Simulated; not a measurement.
# How Ca(100) screens a field

Wanted: the response of a Ca(100) slab to a perpendicular field.

Calculated with an electronic-structure code; plane-wave DFT, PBE, built-in PAW.

## (1) The starting structure

The cell holds 6 atoms: 6 Ca. Cell: a = 3.946 Å, b = 3.946 Å, c = 31.950 Å, α = 90.0°, β = 90.0°, γ = 90.0°. Vacuum lies along c.

## (2) Atoms held, field 0

A sawtooth potential applies the field, turning back in the middle of the vacuum. With the dipole correction the typed value is the field outside the slab. The induced dipole is small, so the SCF threshold is tight.

File input.yaml:

```yaml
crystal:
  lattice:
    - [3.945655839, 0.0, 0.0]
    - [0.0, 3.945655839, 0.0]
    - [0.0, 0.0, 31.95]
  atoms:
    - { symbol: Ca, position: [0.5, 0.5, 0.2816901408] }
    - { symbol: Ca, position: [0.0, 0.0, 0.3690140845] }
    - { symbol: Ca, position: [0.5, 0.5, 0.4563380282] }
    - { symbol: Ca, position: [0.0, 0.0, 0.5436619718] }
    - { symbol: Ca, position: [0.5, 0.5, 0.6309859155] }
    - { symbol: Ca, position: [0.0, 0.0, 0.7183098592] }
kpoints:
  mp_grid: { grid: [14, 14, 1] }
hamiltonian:
  xc: pbe
scf:
  occupations: { method: fermi_dirac, width: 0.1 }
  convergence: { dr2_threshold: 1.0e-10 }
efield:
  axis: 3
  dipole_correction: true
  ramp_position: 0.97
  ramp_width: 0.06
  amplitude: 0
output:
  forces: true
  write_potential: true
  write_density: true
  volumetric_format: npy
```

On the command line:

```bash
dft run input.yaml --threads 2 --pin off --max-ram 3072MiB --backend cpu --events-out ev --progress --plain --runs-dir out
```

Numbers of over 12 decimals in the logs are rounded to 6 here.

The program printed:

```text
Engine: dft, aarch64-unknown-linux-gnu
Pseudopotentials: kind: paw
Pseudopotential: Ca, paw, valence charge 10, recommended cutoff 420 eV (normal), Ca.paw
Functional definition: PBE
  parameter kappa = 0.804
  parameter beta = 0.066725
  exchange = pbe_x(kappa = kappa, mu = beta*pi^2/3)
  correlation = pbe_c(beta = beta)
Crystal: 6 atoms, lattice volume = 497.404 Å³
Basis set: ecut = 420 eV, 9763 PW (Γ), exchange–correlation on 54×54×432 points (8 copies of the dense FFT grid, shifted against one another)
Bands: 36, of which v1, the nominal top of the filled ones, is band 30 counted from 1 (29 counted from 0)
Symmetry: 8 space group operations
k-points: 36 of 196
Non-local potential: Ca, projectors of the file, l = 0: 3, l = 1: 2, l = 2: 2
PAW form: soft (Blöchl's): semilocal exchange-correlation on the pseudo side does not see the compensation charge
PAW one-centre angular grid: Ca, 110 points (default); XC on 64 Gauss nodes
Initial density: superposition of atomic densities (neutral atoms: chi_scale 0, normalization atom), corrected by the library's trained network
Initial wavefunctions: pseudopotential atomic-orbital guess
Functional: x = pbe(κ = 0.804, μ = 0.219515), c = pbe(β = 0.066725)
SCF iter   1: F=—  HF=-10900.421458 eV  |F-HF|=—  |Δ(HF+E_count)|=         —  Δρ=2.33e-3  dr2=1.61e0  ethr=1.77e-3  p=0.000 e·Å  D=3.44e-14 V/Å  ΔV_dip=-0.00 eV  dr2_dipole=1.01e-7  V_vac-E_F(+/−)=2.56/2.56 eV  ⟨swp⟩=13.7  Hψ=16971  notcnv=0
efield: sawtooth ramp at fractional position 0.9700 (set: `efield.ramp_position`, or a place that a band, a saddle search or an elastic batch's reference lends), width 0.0600; the density the first Hamiltonian is built on has a dipole p = 0.000 e·Å; the dipole correction subtracts the counter field D = 3.44e-14 V/Å, which shifts the + side's vacuum level by -0.00 eV against the − side's; the planar-averaged density in the ramp window peaks in size at 2.3e-5 e/Å³
automatic band count: the SCF goes on with 42 bands, as 36 were too few: the levels above may hold too much charge
preconditioner: auto → LDOS  [metal: Δε(μ)=0.016 eV  Ē_g=2.309 eV  σ=0.100 eV  W_gap=0.04  n_scr=62 (ndim 8)  ℏωp=5.8 eV  f_vac=0.421  D(μ)=7.78/eV (n_scr^D=36)  β→1.0]
SCF iter   2: F=—  HF=-10900.378471 eV  |F-HF|=—  |Δ(HF+E_count)|=   4.30e-2  Δρ=8.63e-4  dr2=9.73e-3  ethr=1.77e-3  p=-0.000 e·Å  D=-6.66e-5 V/Å  ΔV_dip=0.00 eV  dr2_dipole=6.96e-6  V_vac-E_F(+/−)=2.80/2.80 eV  ⟨swp⟩=2.1  Hψ=1905  notcnv=0
SCF iter   3: F=—  HF=-10900.379417 eV  |F-HF|=—  |Δ(HF+E_count)|=   9.46e-4  Δρ=7.49e-4  dr2=1.04e-2  ethr=1.62e-5  p=0.000 e·Å  D=5.72e-5 V/Å  ΔV_dip=-0.00 eV  dr2_dipole=4.38e-6  V_vac-E_F(+/−)=2.76/2.76 eV  ⟨swp⟩=2.0  Hψ=2661  notcnv=0
SCF iter   4: F=—  HF=-10900.378218 eV  |F-HF|=—  |Δ(HF+E_count)|=   1.20e-3  Δρ=1.45e-4  dr2=2.53e-4  ethr=1.62e-5  p=0.000 e·Å  D=1.71e-5 V/Å  ΔV_dip=-0.00 eV  dr2_dipole=1.74e-6  V_vac-E_F(+/−)=2.78/2.78 eV  ⟨swp⟩=2.0  Hψ=1780  notcnv=0
SCF iter   5: F=—  HF=-10900.378211 eV  |F-HF|=—  |Δ(HF+E_count)|=   6.50e-6  Δρ=2.60e-5  dr2=4.25e-6  ethr=4.21e-7  p=0.000 e·Å  D=1.49e-5 V/Å  ΔV_dip=-0.00 eV  dr2_dipole=2.36e-8  V_vac-E_F(+/−)=2.78/2.78 eV  ⟨swp⟩=2.0  Hψ=2406  notcnv=0
SCF iter   6: F=—  HF=-10900.378623 eV  |F-HF|=—  |Δ(HF+E_count)|=   4.11e-4  Δρ=8.21e-6  dr2=1.14e-6  ethr=7.08e-9  p=0.000 e·Å  D=5.20e-6 V/Å  ΔV_dip=-0.00 eV  dr2_dipole=2.00e-8  V_vac-E_F(+/−)=2.78/2.78 eV  ⟨swp⟩=2.7  Hψ=2884  notcnv=0
SCF iter   7: F=—  HF=-10900.378623 eV  |F-HF|=—  |Δ(HF+E_count)|=   5.31e-9  Δρ=3.55e-6  dr2=2.02e-7  ethr=1.90e-9  p=0.000 e·Å  D=3.26e-6 V/Å  ΔV_dip=-0.00 eV  dr2_dipole=4.72e-14  V_vac-E_F(+/−)=2.78/2.78 eV  ⟨swp⟩=2.0  Hψ=2390  notcnv=0
SCF iter   8: F=—  HF=-10900.378623 eV  |F-HF|=—  |Δ(HF+E_count)|=   7.20e-9  Δρ=1.03e-6  dr2=2.09e-8  ethr=3.37e-10  p=0.000 e·Å  D=5.57e-7 V/Å  ΔV_dip=-0.00 eV  dr2_dipole=2.68e-10  V_vac-E_F(+/−)=2.78/2.78 eV  ⟨swp⟩=2.1  Hψ=2126  notcnv=0
SCF iter   9: F=—  HF=-10900.378623 eV  |F-HF|=—  |Δ(HF+E_count)|=  3.18e-10  Δρ=2.54e-7  dr2=1.74e-9  ethr=3.49e-11  p=0.000 e·Å  D=3.33e-7 V/Å  ΔV_dip=-0.00 eV  dr2_dipole=5.47e-11  V_vac-E_F(+/−)=2.78/2.78 eV  ⟨swp⟩=2.5  Hψ=2430  notcnv=0
SCF iter  10: F=-10900.378623 eV  HF=-10900.378623 eV  |F-HF|=7.82e-11  |Δ(HF+E_count)|=  2.22e-10  Δρ=6.59e-8  dr2=6.66e-11  ethr=1.00e-12  p=0.000 e·Å  D=8.34e-8 V/Å  ΔV_dip=-0.00 eV  dr2_dipole=4.95e-12  V_vac-E_F(+/−)=2.78/2.78 eV  ⟨swp⟩=12.2  Hψ=9153  notcnv=0
SCF 1 converged in 10 iterations: F = -10900.378623 eV  dr2 = 6.66e-11
  greatest PAW one-centre occupation: 0.996 electrons in one spin orbital (limit 2), on the Ca atom at site 5 (counted from 0), in its partial waves of l = 0
WARN: The output density's exchange-correlation potential varies sharply where the density is thin. Do not read a vacuum level from v_tot or v_xc, or from such a field of the output density. On a cell that repeats whose density bears no net charge and no dipole along the vacuum's axis use v_es (v_loc + v_h of the components); under efield.dipole_correction with no amplitude use v_es + v_field, which holds any externa [...]
SCF converged after 10 iterations
Free energy (F): -10900.378623 eV
Harris-Foulkes:  -10900.378623 eV  (|F-HF|=7.82e-11)
Internal energy: -10900.131989 eV  (E = F + TS)
E sigma→0 (E₀):  -10900.255306 eV
Entropy (-TS):   -0.246634 eV (-41.106 meV/atom)
Fermi energy:    1.252391 eV
Dipole field:    D = 0.000002 V/Å  (p = 0.000005 e·Å, saw-weighted, corrected)
Work function:   Φ+ = 2.7821 eV   Φ− = 2.7822 eV
Levels:          The Fermi level and band energies are counted from a zero that moves with the ramp; work functions are not
--- Per-component energies (eV) ---
  E_band       = -1283.979238
  E_kinetic    = 1649.313807
  E_local      = -30973.198347  (includes V_loc(G=0)·N_el)
  E_nonlocal   = 381.680139
  E_hartree    = 14529.119515
  E_xc         = -813.191425
  E_vxc        = -1013.387407  (∫ρ·V_xc dr)
  E_paw        = -5149.264991  (= ΣΔE_a)
  E_vpaw       = -386.627161  (= ΣTr[D̂ρ^β])
  E_aug_tail   = -0.000036  (compensation charges beyond the density's cutoff)
  E_efield     = 0.000000  (sawtooth field / dipole correction)
  E_vefield    = 0.000000  (∫n·V_field dr)
  E_ewald      = 9475.409350
  E_smearing   = -0.246634  (= −TS)
  E_closure    = -0.000000  (closes the sum)
  Σ components = -10900.378623   (vs F -10900.378623, Δ=0.00e0)
--- Forces (eV/Å), atoms counted from 1 ---
  atom   1  Ca     0.00000000     0.00000000     0.12701298
  atom   2  Ca     0.00000000     0.00000000    -0.08038332
  atom   3  Ca    -0.00000000     0.00000000     0.00112454
  atom   4  Ca     0.00000000     0.00000000    -0.00112463
  atom   5  Ca    -0.00000000     0.00000000     0.08038357
  atom   6  Ca    -0.00000000     0.00000000    -0.12701386
  max |Σ_I F_I| component: 7.16e-7 eV/Å
--- Band table (eV; the first three rows and the last of 36) ---
  k-point 0: bands = [... 26 lower, -1.7533, -1.0448, -0.2490, 0.4643, 1.6943, 1.7577, 1.8678, 1.9697, ... 8 higher]
  k-point 1: bands = [... 26 lower, -1.7003, -0.9940, -0.2006, 0.5108, 1.7142, 1.7794, 1.8696, 1.9686, ... 8 higher]
  k-point 2: bands = [... 26 lower, -1.5435, -0.8446, -0.0589, 0.6460, 1.7661, 1.7928, 1.9004, 1.9393, ... 8 higher]
  k-point 35: bands = [... 26 lower, 1.1427, 1.1427, 1.3932, 1.3932, 1.8105, 1.8105, 1.8110, 1.8110, ... 8 higher]
```

Run time: 49 s. Hardware: 2 threads of Arm Neoverse V2, shared host; peak memory 0.91 GiB.

Numbers from this step:

* energy at zero smearing: -10900.2553 eV
* work function, upper face: 2.782 eV
* dipole along the normal: 5.45e-6 e·Å

Running mean over 2.79 Å of the planar mean; the ramp of the sawtooth is left out. The electron's electrostatic potential energy less the Fermi level by z:

z (Å), electron's electrostatic potential energy less the Fermi level (eV) and a bar from the least value:
```
        4       2.78 ##############################
        5       2.74 ##############################
        6       2.54 #############################
        7       1.46 #######################
        8      -1.84 ######
        9      -3.00 
       10      -2.88 #
       11      -2.77 #
       12      -2.77 #
       13      -2.80 #
       14      -2.80 #
       15      -2.80 #
       16      -2.80 #
       17      -2.80 #
       18      -2.80 #
       19      -2.80 #
       20      -2.77 #
       21      -2.77 #
       22      -2.89 #
       23      -2.99 
       24      -1.69 #######
       25       1.57 ########################
       26       2.56 #############################
       27       2.75 ##############################
       28       2.78 ##############################
```

Force by atom:

```
atom  x (eV/Å)  y (eV/Å)  z (eV/Å)   size
 Ca1     0.000     0.000     0.127  0.127
 Ca2     0.000     0.000    -0.080  0.080
 Ca3     0.000     0.000     0.001  0.001
 Ca4     0.000     0.000    -0.001  0.001
 Ca5     0.000     0.000     0.080  0.080
 Ca6     0.000     0.000    -0.127  0.127
```

The work function of the upper face is 2.78 eV.

## (3) Single point, field 0.03 V/Å

Edit input.yaml of step 2 so:

```diff
@@ -24,3 +24,3 @@
   ramp_width: 0.06
-  amplitude: 0
+  amplitude: 0.03
 output:
```

The program printed:

```text
[...]
Crystal: 6 atoms, lattice volume = 497.404 Å³
Basis set: ecut = 420 eV, 9763 PW (Γ), exchange–correlation on 54×54×432 points (8 copies of the dense FFT grid, shifted against one another)
Bands: 36, of which v1, the nominal top of the filled ones, is band 30 counted from 1 (29 counted from 0)
Symmetry: 8 space group operations
k-points: 36 of 196
[...]
k-point 0: bands = [... 26 lower, -1.7535, -1.0449, -0.2491, 0.4642, 1.6918, 1.7599, 1.8676, 1.9695, ... 8 higher]
  k-point 1: bands = [... 26 lower, -1.7004, -0.9942, -0.2007, 0.5106, 1.7118, 1.7813, 1.8695, 1.9684, ... 8 higher]
  k-point 2: bands = [... 26 lower, -1.5436, -0.8447, -0.0590, 0.6458, 1.7637, 1.7944, 1.9006, 1.9391, ... 8 higher]
  k-point 35: bands = [... 26 lower, 1.1423, 1.1427, 1.3930, 1.3931, 1.8102, 1.8102, 1.8109, 1.8109, ... 8 higher]
[key lines of the parts left out:]
SCF converged after 14 iterations
Free energy (F): -10900.379355 eV
Fermi energy:    1.252233 eV
Dipole field:    D = 0.017771 V/Å  (p = 0.048849 e·Å, saw-weighted, corrected)
```

Run time: 56 s. Hardware: 2 threads; peak memory 0.89 GiB; 1.9 min of CPU time.

The dipole is 0.0488 e·Å.

## (4) Single point, field -0.03 V/Å

Edit input.yaml of step 3 so:

```diff
@@ -24,3 +24,3 @@
   ramp_width: 0.06
-  amplitude: 0.03
+  amplitude: -0.03
 output:
```

The program printed:

```text
[...]
Crystal: 6 atoms, lattice volume = 497.404 Å³
Basis set: ecut = 420 eV, 9763 PW (Γ), exchange–correlation on 54×54×432 points (8 copies of the dense FFT grid, shifted against one another)
Bands: 36, of which v1, the nominal top of the filled ones, is band 30 counted from 1 (29 counted from 0)
Symmetry: 8 space group operations
k-points: 36 of 196
[...]
k-point 0: bands = [... 26 lower, -1.7535, -1.0449, -0.2491, 0.4642, 1.6918, 1.7599, 1.8676, 1.9695, ... 8 higher]
  k-point 1: bands = [... 26 lower, -1.7004, -0.9942, -0.2007, 0.5106, 1.7118, 1.7813, 1.8695, 1.9684, ... 8 higher]
  k-point 2: bands = [... 26 lower, -1.5436, -0.8447, -0.0590, 0.6458, 1.7637, 1.7944, 1.9006, 1.9391, ... 8 higher]
  k-point 35: bands = [... 26 lower, 1.1423, 1.1427, 1.3930, 1.3931, 1.8102, 1.8102, 1.8109, 1.8109, ... 8 higher]
[key lines of the parts left out:]
SCF converged after 14 iterations
Free energy (F): -10900.379355 eV
Fermi energy:    1.252233 eV
Dipole field:    D = -0.017770 V/Å  (p = -0.048847 e·Å, saw-weighted, corrected)
```

Run time: 56 s. Hardware: 2 threads; peak memory 0.89 GiB; 1.9 min of CPU time.

The dipole is -0.0488 e·Å.

## (5) Atoms held, field 0.1 V/Å

Edit input.yaml of step 4 so:

```diff
@@ -24,3 +24,3 @@
   ramp_width: 0.06
-  amplitude: -0.03
+  amplitude: 0.1
 output:
```

The program printed:

```text
[...]
Crystal: 6 atoms, lattice volume = 497.404 Å³
Basis set: ecut = 420 eV, 9763 PW (Γ), exchange–correlation on 54×54×432 points (8 copies of the dense FFT grid, shifted against one another)
Bands: 36, of which v1, the nominal top of the filled ones, is band 30 counted from 1 (29 counted from 0)
Symmetry: 8 space group operations
k-points: 36 of 196
[...]
k-point 0: bands = [... 26 lower, -1.7550, -1.0464, -0.2507, 0.4626, 1.6714, 1.7761, 1.8661, 1.9680, ... 8 higher]
  k-point 1: bands = [... 26 lower, -1.7019, -0.9956, -0.2022, 0.5090, 1.6931, 1.7958, 1.8681, 1.9668, ... 8 higher]
  k-point 2: bands = [... 26 lower, -1.5451, -0.8462, -0.0605, 0.6442, 1.7466, 1.8035, 1.9030, 1.9376, ... 8 higher]
  k-point 35: bands = [... 26 lower, 1.1404, 1.1415, 1.3913, 1.3918, 1.8082, 1.8082, 1.8098, 1.8098, ... 8 higher]
[key lines of the parts left out:]
SCF converged after 14 iterations
Free energy (F): -10900.386765 eV
Fermi energy:    1.250655 eV
Dipole field:    D = 0.059250 V/Å  (p = 0.162868 e·Å, saw-weighted, corrected)
```

The job ended after 56 s (2 threads; peak memory 0.89 GiB).

The dipole is 0.163 e·Å.

## (6) Atoms held, field -0.1 V/Å

Edit input.yaml of step 5 so:

```diff
@@ -24,3 +24,3 @@
   ramp_width: 0.06
-  amplitude: 0.1
+  amplitude: -0.1
 output:
```

The program printed:

```text
[...]
Crystal: 6 atoms, lattice volume = 497.404 Å³
Basis set: ecut = 420 eV, 9763 PW (Γ), exchange–correlation on 54×54×432 points (8 copies of the dense FFT grid, shifted against one another)
Bands: 36, of which v1, the nominal top of the filled ones, is band 30 counted from 1 (29 counted from 0)
Symmetry: 8 space group operations
k-points: 36 of 196
[...]
k-point 0: bands = [... 26 lower, -1.7550, -1.0464, -0.2507, 0.4626, 1.6714, 1.7761, 1.8661, 1.9680, ... 8 higher]
  k-point 1: bands = [... 26 lower, -1.7019, -0.9956, -0.2022, 0.5090, 1.6931, 1.7958, 1.8681, 1.9668, ... 8 higher]
  k-point 2: bands = [... 26 lower, -1.5451, -0.8462, -0.0605, 0.6442, 1.7466, 1.8035, 1.9030, 1.9376, ... 8 higher]
  k-point 35: bands = [... 26 lower, 1.1404, 1.1415, 1.3913, 1.3918, 1.8082, 1.8082, 1.8098, 1.8098, ... 8 higher]
[key lines of the parts left out:]
SCF converged after 15 iterations
Free energy (F): -10900.386765 eV
Fermi energy:    1.250657 eV
Dipole field:    D = -0.059248 V/Å  (p = -0.162864 e·Å, saw-weighted, corrected)
```

Wall time 61 s (2 threads); peak memory 0.89 GiB.

The dipole is -0.163 e·Å.

## (7) Single point, field 0.15 V/Å

Edit input.yaml of step 6 so:

```diff
@@ -24,3 +24,3 @@
   ramp_width: 0.06
-  amplitude: -0.1
+  amplitude: 0.15
 output:
@@ -30 +30,2 @@
   volumetric_format: npy
+  elf: true
```

The program printed:

```text
[...]
Crystal: 6 atoms, lattice volume = 497.404 Å³
Basis set: ecut = 420 eV, 9763 PW (Γ), exchange–correlation on 54×54×432 points (8 copies of the dense FFT grid, shifted against one another)
Bands: 36, of which v1, the nominal top of the filled ones, is band 30 counted from 1 (29 counted from 0)
Symmetry: 8 space group operations
k-points: 36 of 196
[...]
k-point 0: bands = [... 26 lower, -1.7571, -1.0485, -0.2528, 0.4604, 1.6508, 1.7911, 1.8639, 1.9658, ... 8 higher]
  k-point 1: bands = [... 26 lower, -1.7040, -0.9977, -0.2044, 0.5068, 1.6736, 1.8093, 1.8662, 1.9646, ... 8 higher]
  k-point 2: bands = [... 26 lower, -1.5472, -0.8483, -0.0626, 0.6420, 1.7299, 1.8090, 1.9061, 1.9356, ... 8 higher]
  k-point 35: bands = [... 26 lower, 1.1380, 1.1396, 1.3890, 1.3897, 1.8057, 1.8057, 1.8079, 1.8079, ... 8 higher]
[key lines of the parts left out:]
SCF converged after 14 iterations
Free energy (F): -10900.396945 eV
Fermi energy:    1.248462 eV
Dipole field:    D = 0.088902 V/Å  (p = 0.244375 e·Å, saw-weighted, corrected)
```

Wall time 61 s (2 threads); peak memory 0.89 GiB; 2 min of CPU time.

Running mean over 2.79 Å of the planar mean, with the applied field; the ramp of the sawtooth is left out. The electron's electrostatic potential energy less the Fermi level by z:

z (Å), electron's electrostatic potential energy less the Fermi level (eV) and a bar from the least value:
```
        4       2.41 ##########################
        5       2.52 ###########################
        6       2.44 ##########################
        7       1.43 ######################
        8      -1.83 ######
        9      -3.00 
       10      -2.88 #
       11      -2.77 #
       12      -2.77 #
       13      -2.80 #
       14      -2.81 #
       15      -2.80 #
       16      -2.80 #
       17      -2.80 #
       18      -2.80 #
       19      -2.80 #
       20      -2.77 #
       21      -2.77 #
       22      -2.88 #
       23      -3.00 
       24      -1.69 ######
       25       1.60 ######################
       26       2.68 ############################
       27       3.00 #############################
       28       3.17 ##############################
```

The dipole is 0.244 e·Å.

(Continued in part 2 of 2.)

[Logs are printed without paths, hosts, clocks, repeated set-up lines and the standing remarks that a program may print on its own settings, such as how far it seeks lower states.]

[Hosts, paths, dates, database ids (printed as entryN), source tags and the programs' standing remarks are cut or masked in the printed files.]

[Maps of the electrostatic potential energy from the program leave out the sawtooth potential of an applied field or a dipole correction, so their vacuum need not be flat; planar profiles and work functions include it.]
